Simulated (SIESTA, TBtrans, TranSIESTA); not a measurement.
**Green-function transport: 11 atomic layers of AlAs(001), As-terminated, between Pd(100) leads (relaxed at zero bias, lead layers held)**

Which level of theory is enough for the transmission of 11 atomic layers of AlAs(001), As-terminated, between Pd(100) leads (relaxed at zero bias, lead layers held)? The current runs along the third cell vector; the first and last atoms are layers of the leads.

Calculated with SIESTA 5.4.2, TranSIESTA 5.4.2 and TBtrans 5.4.2; PBE, numerical atomic orbitals (DZP), PseudoDojo norm-conserving files converted to PSML; other levels are named step by step, in the first sound run; inputs show where later runs differ.

In doubt: a PseudoDojo file used here is known to give poor structures and forces, which bears on pressures, cells, forces and phonons.

## 1. Set-up

The cell holds 37 atoms: 26 Pd, 6 As and 5 Al. Its edges and angles: a = 3.940 Å, b = 3.940 Å, c = 41.895 Å, α = 90.0°, β = 90.0°, γ = 90.0°. Regions: left electrode layer, 8 atoms (8 Pd); scattering region, 21 atoms (10 Pd, 6 As and 5 Al); right electrode layer, 8 atoms (8 Pd). The structure's axis is c.

## 2. Relaxing the channel

Contact distances set the coupling to the leads, so they are relaxed before any transport step; the lead layers are held so that they stay copies of the electrode cell.

File RELAX.fdf:

```
SystemLabel RELAX
NumberOfAtoms 37
NumberOfSpecies 3
%block ChemicalSpeciesLabel
  1 46 Pd
  2 33 As
  3 13 Al
%endblock ChemicalSpeciesLabel
LatticeConstant 1.0 Ang
%block LatticeVectors
  3.940000 0.000000 0.000000
  0.000000 3.940000 0.000000
  0.000000 0.000000 41.895242
%endblock LatticeVectors
AtomicCoordinatesFormat Ang
%block AtomicCoordinatesAndAtomicSpecies
  0.000000 0.000000 0.985000 1
  1.970000 1.970000 0.985000 1
  1.970000 0.000000 2.955000 1
  0.000000 1.970000 2.955000 1
  0.000000 0.000000 4.925000 1
  1.970000 1.970000 4.925000 1
  1.970000 0.000000 6.895000 1
  0.000000 1.970000 6.895000 1
  0.000000 0.000000 8.865000 1
  1.970000 1.970000 8.865000 1
  1.970000 0.000000 10.835000 1
  0.000000 1.970000 10.835000 1
  0.000000 0.000000 12.622372 2
  1.970000 0.000000 14.090422 3
  1.970000 1.970000 15.558472 2
  0.000000 1.970000 17.026521 3
  0.000000 0.000000 18.494571 2
  1.970000 0.000000 19.962621 3
  1.970000 1.970000 21.430670 2
  0.000000 1.970000 22.898720 3
  0.000000 0.000000 24.366770 2
  1.970000 0.000000 25.834819 3
  1.970000 1.970000 27.302869 2
  1.970000 0.000000 29.090242 1
  0.000000 1.970000 29.090242 1
  0.000000 0.000000 31.060242 1
  1.970000 1.970000 31.060242 1
  1.970000 0.000000 33.030242 1
  0.000000 1.970000 33.030242 1
  0.000000 0.000000 35.000242 1
  1.970000 1.970000 35.000242 1
  1.970000 0.000000 36.970242 1
  0.000000 1.970000 36.970242 1
  0.000000 0.000000 38.940242 1
  1.970000 1.970000 38.940242 1
  1.970000 0.000000 40.910242 1
  0.000000 1.970000 40.910242 1
%endblock AtomicCoordinatesAndAtomicSpecies
XC.Functional GGA
XC.Authors PBE
PAO.BasisSize DZP
PAO.EnergyShift 0.01 Ry
PAO.SplitNorm 0.15
Mesh.Cutoff 250 Ry
ElectronicTemperature 800 K
Spin non-polarized
MaxSCFIterations 70
SCF.MustConverge true
SCF.DM.Tolerance 0.001
SCF.H.Tolerance 0.01 eV
SCF.Mixer.Method Pulay
SCF.Mixer.Weight 0.05
SCF.Mixer.History 10
WriteMullikenPop 1
%block kgrid.MonkhorstPack
  5 0 0 0.0
  0 5 0 0.0
  0 0 1 0.0
%endblock kgrid.MonkhorstPack
Diag.ParallelOverK true
MD.TypeOfRun Broyden
MD.Steps 16
MD.MaxForceTol 0.08 eV/Ang
MD.MaxDispl 0.15 Ang
Geometry.Must.Converge false
WriteForces true
WriteMDXmol true
%block Geometry.Constraints
  atom [1 -- 8]
  atom [30 -- 37]
%endblock Geometry.Constraints
```

Launch:

```
> OMP_NUM_THREADS=1 mpirun -n 4 siesta RELAX.fdf > relax.out
```

Output:

```text
[set-up: chosen lines alone; mixer, timer, moment and ruler lines and repeats of a warning are left out throughout]
                           *  WELCOME TO SIESTA  *
reinit: Reading from file RELAX.fdf
reinit: System Label: RELAX
Semicore shell(s) with  8 electrons included in the valence for Pd
Semicore shell(s) with 10 electrons included in the valence for As
%block PAO.Basis                 # Define Basis set
# WARNING: This information might be incomplete!
Pd                    5                    # Species label, number of l-shells
 n=4   0   1                         # n, l, Nzeta
   2.568
   1.000
 n=5   0   2                         # n, l, Nzeta
   7.504      5.540
   1.000      1.000
 n=4   1   1                         # n, l, Nzeta
   2.914
   1.000
 n=5   1   1                         # n, l, Nzeta
   7.504
   1.000
 n=4   2   2                         # n, l, Nzeta
   4.908      3.224
   1.000      1.000
As                    4                    # Species label, number of l-shells
 n=4   0   2                         # n, l, Nzeta
   4.878      3.442
   1.000      1.000
 n=4   1   2                         # n, l, Nzeta
   6.330      4.543
   1.000      1.000
 n=3   2   1                         # n, l, Nzeta
   2.547
   1.000
 n=4   2   1                         # n, l, Nzeta
   6.330
   1.000
Al                    2                    # Species label, number of l-shells
 n=3   0   2                         # n, l, Nzeta
   6.130      4.449
   1.000      1.000
 n=3   1   2 P   1                   # n, l, Nzeta, Polarization, NzetaPol
   7.969      5.883
   1.000      1.000
%endblock PAO.Basis
siesta: System type = bulk
initatomlists: Number of atoms, orbitals, and projectors:     37   667   666
redata: Spin configuration                          = none
redata: Mesh Cutoff                                 =   250.0000 Ry
redata: Max. number of SCF Iter                     =       70
Total number of electrons:   573.000000
siesta: k-grid: Number of k-points = 13
  [ 1 -- 8 ]
  [ 30 -- 37 ]
                        Begin Broyden opt. move =      0
Attempting to read DM from file... Failed...
InitMesh: MESH = 40 x 40 x 400 = 640000
InitMesh: Mesh cutoff (required, used) =   250.000   251.937 Ry
[...]
iscf     Eharris(eV)        E_KS(eV)     FreeEng(eV)     dDmax    Ef(eV) dHmax(eV)
   scf:    1  -113117.361363  -113380.697412  -113381.453266  1.326576 -4.787977 59.294205
   scf:    2   -80829.873455  -103112.230602  -103112.821588  0.649277 -3.124060818.698862
   scf:    3  -111620.824492  -113335.269511  -113336.021776  0.650870 -4.591293 75.566485
   scf:    4  -113419.052472  -113452.567264  -113453.402890  0.122607 -4.709957 10.324051
   scf:    5  -113450.587206  -113454.890762  -113455.719489  0.028877 -4.715943 12.560303
   scf:    6  -113445.864740  -113453.044631  -113453.873117  0.013320 -4.715968 16.944971
   scf:    7  -113459.321166  -113457.792891  -113458.628160  0.029104 -4.717488  7.423235
   scf:    8  -113460.551014  -113459.546033  -113460.390261  0.032438 -4.733067  3.604902
   scf:    9  -113459.773349  -113459.931689  -113460.777475  0.013337 -4.741806  2.862474
   scf:   10  -113461.480747  -113460.998293  -113461.849740  0.046166 -4.804004  1.398683
   scf:   11  -113461.105759  -113461.136922  -113461.990288  0.024695 -4.868607  1.867989
   scf:   12  -113461.191410  -113461.193037  -113462.044929  0.003987 -4.884290  0.789713
[... 88 or more further cycles, with the geometry moves between them ...]
   scf:    2    23564.132440   -67831.529335   -67832.151785  1.757920 -2.236235**********
   scf:    3  -114675.852631  -113452.385267  -113453.211800  1.756291 -4.871068 21.110833
   scf:    4  -113451.003179  -113457.012642  -113457.843611  0.020631 -4.862126 15.041057
   scf:    5  -113460.482933  -113461.401060  -113462.231963  0.015864 -4.862950  2.492273
   scf:    6  -113461.442826  -113461.503643  -113462.334078  0.004210 -4.863389  0.787433
   scf:    7  -113461.508672  -113461.513755  -113462.343874  0.001492 -4.863767  0.322834
   scf:    8  -113461.514605  -113461.515486  -113462.345828  0.000629 -4.863820  0.192176
   scf:    9  -113461.513296  -113461.515118  -113462.345602  0.000388 -4.864050  0.291744
   scf:   10  -113461.516591  -113461.516005  -113462.346504  0.000193 -4.864397  0.163461
   scf:   11  -113461.516624  -113461.516362  -113462.346801  0.000156 -4.864858  0.082817
   scf:   12  -113461.516584  -113461.516494  -113462.346897  0.000075 -4.865184  0.032004
   scf:   13  -113461.516598  -113461.516554  -113462.346917  0.000082 -4.865448  0.003035
SCF Convergence by DM+H criterion
max |DM_out - DM_in|         :     0.0000824593
max |H_out - H_in|      (eV) :     0.0030347865
SCF cycle converged after 13 iterations
[...]
siesta: E_KS(eV) =          -113461.5166
[...]
Max    0.079130    constrained
[...]
outcoor: Relaxed atomic coordinates (Ang):
[...]
siesta: Final energy (eV):
siesta:  Band Struct. =  -17944.421252
siesta:       Kinetic =   44683.148384
siesta:       Hartree =  317725.335028
siesta:         Edftu =       0.000000
siesta:       Eso     =       0.000000
siesta:    Ext. field =       0.000000
siesta:         Exch. =  -17922.179415
siesta:         Corr. =   -1065.933439
siesta:     Bulk bias =       0.000000
siesta:   Exch.-corr. =  -18988.112855
siesta:  Ion-electron = -682939.130514
siesta:       Ion-ion =  226057.243403
siesta:       Ekinion =       0.000000
siesta: D3 dispersion =       0.000000
siesta:         Total = -113461.516554
siesta:         Fermi =      -4.865448
[...]
WARNING: BASIS_ENTHALPY and BASIS_HARRIS_ENTHALPY files are deprecated. They will be removed in future releases.
[...]
Job completed
Job completed
```

Run time: 11 min. Hardware: 4 MPI ranks of Arm Neoverse V2, shared host; peak memory 1.5 GiB.

The steps of the relaxation:

| step | energy less that of the first step (eV) |
| --- | --- |
| 1 | 0.0000 |
| 2 | -0.1108 |
| 3 | -0.2777 |
| 4 | -0.2805 |
| 5 | -0.2923 |

The atoms that moved most (Å):

| atom | dx | dy | dz | length |
| --- | --- | --- | --- | --- |
| Pd12 | 0.000 | 0.000 | 0.107 | 0.107 |
| Pd25 | 0.000 | 0.000 | -0.106 | 0.106 |
| As23 | 0.000 | 0.000 | 0.095 | 0.095 |
| As13 | 0.000 | 0.000 | -0.094 | 0.094 |
| Pd9 | 0.000 | 0.000 | 0.034 | 0.034 |
| Pd27 | 0.000 | 0.000 | -0.034 | 0.034 |
| Al22 | 0.000 | 0.000 | 0.023 | 0.023 |
| Al14 | 0.000 | 0.000 | -0.022 | 0.022 |

Final coordinates:

```cif
data_structure
_symmetry_space_group_name_H-M 'P 1'
_symmetry_Int_Tables_number 1
_cell_length_a 3.9400
_cell_length_b 3.9400
_cell_length_c 41.8952
_cell_angle_alpha 90.000
_cell_angle_beta 90.000
_cell_angle_gamma 90.000
_cell_volume 650.36
loop_
_atom_site_label
_atom_site_type_symbol
_atom_site_fract_x
_atom_site_fract_y
_atom_site_fract_z
_atom_site_occupancy
Pd1 Pd 0.00000 0.00000 0.02351 1
Pd2 Pd 0.50000 0.50000 0.02351 1
Pd3 Pd 0.50000 0.00000 0.07053 1
Pd4 Pd 0.00000 0.50000 0.07053 1
Pd5 Pd 0.00000 0.00000 0.11756 1
Pd6 Pd 0.50000 0.50000 0.11756 1
Pd7 Pd 0.50000 0.00000 0.16458 1
Pd8 Pd 0.00000 0.50000 0.16458 1
Pd9 Pd 0.00000 0.00000 0.21242 1
Pd10 Pd 0.50000 0.50000 0.21126 1
Pd11 Pd 0.50000 0.00000 0.25840 1
Pd12 Pd 0.00000 0.50000 0.26118 1
As13 As 0.00000 0.00000 0.29905 1
Al14 Al 0.50000 0.00000 0.33579 1
As15 As 0.50000 0.50000 0.37104 1
Al16 Al 0.00000 0.50000 0.40635 1
As17 As 0.00000 0.00000 0.44145 1
Al18 Al 0.50000 0.00000 0.47649 1
As19 As 0.50000 0.50000 0.51155 1
Al20 Al 0.00000 0.50000 0.54663 1
As21 As 0.00000 0.00000 0.58195 1
Al22 Al 0.50000 0.00000 0.61719 1
As23 As 0.50000 0.50000 0.65396 1
Pd24 Pd 0.50000 0.00000 0.69463 1
Pd25 Pd 0.00000 0.50000 0.69182 1
Pd26 Pd 0.00000 0.00000 0.74175 1
Pd27 Pd 0.50000 0.50000 0.74058 1
Pd28 Pd 0.50000 0.00000 0.78820 1
Pd29 Pd 0.00000 0.50000 0.78854 1
Pd30 Pd 0.00000 0.00000 0.83542 1
Pd31 Pd 0.50000 0.50000 0.83542 1
Pd32 Pd 0.50000 0.00000 0.88244 1
Pd33 Pd 0.00000 0.50000 0.88244 1
Pd34 Pd 0.00000 0.00000 0.92947 1
Pd35 Pd 0.50000 0.50000 0.92947 1
Pd36 Pd 0.50000 0.00000 0.97649 1
Pd37 Pd 0.00000 0.50000 0.97649 1
```

Numbers from this step:

- free energy: -113462.3469 eV
- Fermi energy: -4.865 eV
- orbitals: 667
- largest force component on a free atom: 0.07913 eV/Å
- geometry steps: 6

The path lists 5 of the run's 6 geometries; the energy of the last one is missing from the table. From the first geometry to the last the energy changes by -0.293 eV.

## 3. One principal layer of the lead

This step: PBE, numerical atomic orbitals (DZP), PseudoDojo norm-conserving files converted to PSML; periodic bulk run (SIESTA 5.4.2).

System of this step: principal layer of the lead. Symmetry: Fm-3m, No. 225, cubic system. The conventional cell has a = 3.940 Å, b = 3.940 Å, c = 3.940 Å, α = 90.00°, β = 90.00°, γ = 90.00°. Nearest to Pd lie 12 Pd at 2.79 Å.

The half-infinite leads enter through self-energies, which come from the Hamiltonian of one bulk principal layer. This run also gives the lead's Fermi level, to which the junction is matched.

File ELEC.fdf:

```
SystemLabel ELEC
NumberOfAtoms 8
NumberOfSpecies 3
%block ChemicalSpeciesLabel
  1 46 Pd
  2 33 As
  3 13 Al
%endblock ChemicalSpeciesLabel
LatticeConstant 1.0 Ang
%block LatticeVectors
  3.940000 0.000000 0.000000
  0.000000 3.940000 0.000000
  0.000000 0.000000 7.880000
%endblock LatticeVectors
AtomicCoordinatesFormat Ang
%block AtomicCoordinatesAndAtomicSpecies
  0.000000 0.000000 0.985000 1
  1.970000 1.970000 0.985000 1
  1.970000 0.000000 2.955000 1
  0.000000 1.970000 2.955000 1
  0.000000 0.000000 4.925000 1
  1.970000 1.970000 4.925000 1
  1.970000 0.000000 6.895000 1
  0.000000 1.970000 6.895000 1
%endblock AtomicCoordinatesAndAtomicSpecies
XC.Functional GGA
XC.Authors PBE
PAO.BasisSize DZP
PAO.EnergyShift 0.01 Ry
PAO.SplitNorm 0.15
Mesh.Cutoff 300 Ry
ElectronicTemperature 300 K
Spin non-polarized
MaxSCFIterations 200
SCF.MustConverge true
SCF.DM.Tolerance 0.0001
SCF.H.Tolerance 0.001 eV
SCF.Mixer.Method Pulay
SCF.Mixer.Weight 0.05
SCF.Mixer.History 10
WriteMullikenPop 1
%block kgrid.MonkhorstPack
  8 0 0 0.0
  0 8 0 0.0
  0 0 12 0.0
%endblock kgrid.MonkhorstPack
Diag.ParallelOverK true
TS.HS.Save true
TS.DE.Save true
```

Launch:

```
> OMP_NUM_THREADS=1 mpirun -n 4 siesta ELEC.fdf > dzp.lead.out
```

Output:

```text
[set-up: chosen lines alone; mixer, timer, moment and ruler lines and repeats of a warning are left out throughout]
                           *  WELCOME TO SIESTA  *
reinit: Reading from file ELEC.fdf
reinit: System Label: ELEC
Semicore shell(s) with  8 electrons included in the valence for Pd
Semicore shell(s) with 10 electrons included in the valence for As
%block PAO.Basis                 # Define Basis set
# WARNING: This information might be incomplete!
Pd                    5                    # Species label, number of l-shells
 n=4   0   1                         # n, l, Nzeta
   2.568
   1.000
 n=5   0   2                         # n, l, Nzeta
   7.504      5.540
   1.000      1.000
 n=4   1   1                         # n, l, Nzeta
   2.914
   1.000
 n=5   1   1                         # n, l, Nzeta
   7.504
   1.000
 n=4   2   2                         # n, l, Nzeta
   4.908      3.224
   1.000      1.000
As                    4                    # Species label, number of l-shells
 n=4   0   2                         # n, l, Nzeta
   4.878      3.442
   1.000      1.000
 n=4   1   2                         # n, l, Nzeta
   6.330      4.543
   1.000      1.000
 n=3   2   1                         # n, l, Nzeta
   2.547
   1.000
 n=4   2   1                         # n, l, Nzeta
   6.330
   1.000
Al                    2                    # Species label, number of l-shells
 n=3   0   2                         # n, l, Nzeta
   6.130      4.449
   1.000      1.000
 n=3   1   2 P   1                   # n, l, Nzeta, Polarization, NzetaPol
   7.969      5.883
   1.000      1.000
%endblock PAO.Basis
siesta: System type = bulk
initatomlists: Number of atoms, orbitals, and projectors:      8   152   144
redata: Spin configuration                          = none
redata: Mesh Cutoff                                 =   300.0000 Ry
redata: Max. number of SCF Iter                     =      200
Total number of electrons:   144.000000
siesta: k-grid: Number of k-points = 424
Attempting to read DM from file... Failed...
InitMesh: MESH = 48 x 48 x 90 = 207360
InitMesh: Mesh cutoff (required, used) =   300.000   360.524 Ry
[...]
iscf     Eharris(eV)        E_KS(eV)     FreeEng(eV)     dDmax    Ef(eV) dHmax(eV)
   scf:    1   -29450.066745   -29485.292289   -29485.331885  0.466571 -4.824968  2.659064
   scf:    2   -29486.029108   -29485.668582   -29485.708199  0.018758 -4.911695  2.321378
   scf:    3   -29487.309479   -29486.851105   -29486.894308  0.125806 -5.512921  0.027051
   scf:    4   -29486.844147   -29486.848242   -29486.892102  0.005801 -5.543916  0.088212
   scf:    5   -29486.850481   -29486.850116   -29486.894755  0.006351 -5.534620  0.002425
   scf:    6   -29486.848281   -29486.849373   -29486.894194  0.002843 -5.549142  0.050518
   scf:    7   -29486.850560   -29486.850156   -29486.894755  0.002949 -5.534422  0.003205
   scf:    8   -29486.850127   -29486.850142   -29486.894756  0.000171 -5.535401  0.000379
mix: Pulay -- inversion failed, > SVD [rank/size] 4 / 7
   scf:    9   -29486.850152   -29486.850147   -29486.894757  0.000037 -5.535517  0.000171
SCF Convergence by DM+H criterion
max |DM_out - DM_in|         :     0.0000367670
max |H_out - H_in|      (eV) :     0.0001705809
SCF cycle converged after 9 iterations
[...]
siesta: E_KS(eV) =           -29486.8501
[...]
Max    0.006461    constrained
[...]
siesta: Final energy (eV):
siesta:  Band Struct. =   -4726.571936
siesta:       Kinetic =    9874.526635
siesta:       Hartree =    5747.681278
siesta:         Edftu =       0.000000
siesta:       Eso     =       0.000000
siesta:    Ext. field =       0.000000
siesta:         Exch. =   -4340.853594
siesta:         Corr. =    -261.008606
siesta:     Bulk bias =       0.000000
siesta:   Exch.-corr. =   -4601.862201
siesta:  Ion-electron =  -22291.705460
siesta:       Ion-ion =  -18215.490399
siesta:       Ekinion =       0.000000
siesta: D3 dispersion =       0.000000
siesta:         Total =  -29486.850147
siesta:         Fermi =      -5.535517
[...]
WARNING: BASIS_ENTHALPY and BASIS_HARRIS_ENTHALPY files are deprecated. They will be removed in future releases.
[...]
Mulliken Atomic Populations:
Atom #   charge [q] valence [e]  Species
     1     0.000000   18.000000  Pd
     2     0.000000   18.000000  Pd
     3     0.000000   18.000000  Pd
     4     0.000000   18.000000  Pd
     5    -0.000000   18.000000  Pd
     6    -0.000000   18.000000  Pd
     7    -0.000000   18.000000  Pd
     8    -0.000000   18.000000  Pd
--------------------
 Total    -0.000000
[...]
Job completed
Job completed
```

Elapsed: 26 s, on 4 MPI ranks; peak memory 0.89 GiB.

This step gave:

- free energy: -29486.8948 eV
- Fermi energy: -5.536 eV
- orbitals: 152
- largest coupling past the next principal layer: 0 eV

SIESTA lists orbital radii in bohr. The longest on the lead's atoms, 7.50 bohr, is 3.97 Å, so two such orbitals overlap up to 7.94 Å; the nearest atoms of layers two apart are 10.05 Å apart. The projectors of the pseudopotentials let the Hamiltonian reach a little farther than the overlap.

A principal layer may touch only the next one. The stored Hamiltonian has no element past the next layer.

(Part 1 of 4 ends here.)

[Logs are printed without paths, hosts, clocks, repeated set-up lines and the standing remarks that a program may print on its own settings, such as how far it seeks lower states.]

[Hosts, paths, dates, database ids (printed as entryN), source tags and the programs' standing remarks are cut or masked in the printed files.]

[The hand estimate by Mott's formula is printed only where it lies within 25 % of the full integral.]
